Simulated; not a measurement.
In doubt: one-shot GW on d or f shells is unsure (in some of the runs), so the values of those runs are not to be relied on.

Consider NiS2 (pentagonal sheet).

The cell holds 6 atoms: 2 Ni and 4 S. Cell: a = 5.219 Å, b = 5.330 Å, c = 25.500 Å, α = 90.0°, β = 90.0°, γ = 90.0°. Vacuum lies along c.

```
Ni S
1.0
     5.21946    0.00000    0.00000
     0.00000    5.32955    0.00000
     0.00000    0.00000   25.50000
Ni S
2 4
Direct
  0.00000 0.00000 0.50000
  0.50000 0.50000 0.50000
  0.11737 0.37560 0.47745
  0.88263 0.62440 0.52255
  0.38263 0.87560 0.47745
  0.61737 0.12440 0.52255
```

The structure was relaxed with PBE. The runs that relaxed it are not among those shown. PAW set soft_2, made with PBE.

Gaps computed with an electronic-structure code without a self-energy: PBE 0.81 eV, HSE06 2.46 eV and PBE0 3.19 eV.

Q: Estimate the G0W0@PBE gap with 4×4×1 mesh, 844 empty bands, screening to 65 eV, default PAW files.

About 1.93 eV: on its mesh the run moves the gap from 0.81 eV by +1.11 eV. Among the scalar-relativistic levels given, HSE06 is nearest (+0.53 eV). Bands and cutoff are finite, so the gap is not at the basis limit. The miss can reach some tenths of an eV and take either sign; the mesh is an error of its own. The mesh in the plane is coarse for a sheet; gap and any exciton binding can still move on denser ones. The runs have no spin polarisation. For a closed low-spin shell that is the natural state; where a d or f shell is open it is a constraint, and the gap is then not the crystal's own. With d states at the gap, one-shot GW leans hard on its start.

Measured cost of this study's runs, whether or not they are used above (NiS2, 6 atoms, cutoff 420 eV), all on 8 threads of Intel Xeon 6975P-C (Granite Rapids), shared host:

| run | level | k-mesh | empty bands | screening cutoff | frequencies | wall time |
| --- | --- | --- | --- | --- | --- | --- |
| SCF and bands | PBE | 4×4×1 | – | – | – | 5 s |
| G0W0 | PBE | 4×4×1 | 844 | 65 eV | contour deformation | 4.3 min |
| SCF and bands | HSE06 | 2×2×1 | – | – | – | 39 s |
| SCF and bands | PBE0 | 2×2×1 | – | – | – | 72 s |

[Paths, hosts, dates, memory and timing lines, banners, echoed tables and standing remarks are left out of the program output.]

[Logs are printed without paths, hosts, clocks, repeated set-up lines and the standing remarks that a program may print on its own settings, such as how far it seeks lower states.]

[Runs of the session that timed out or met a known fault of the program may be left out.]

[Cells called generated may have been cut or substituted from an entry of the Crystallography Open Database or the Materials Project.]

[Hosts, paths, dates, database ids (printed as entryN), source tags and the programs' standing remarks are cut or masked in the printed files.]
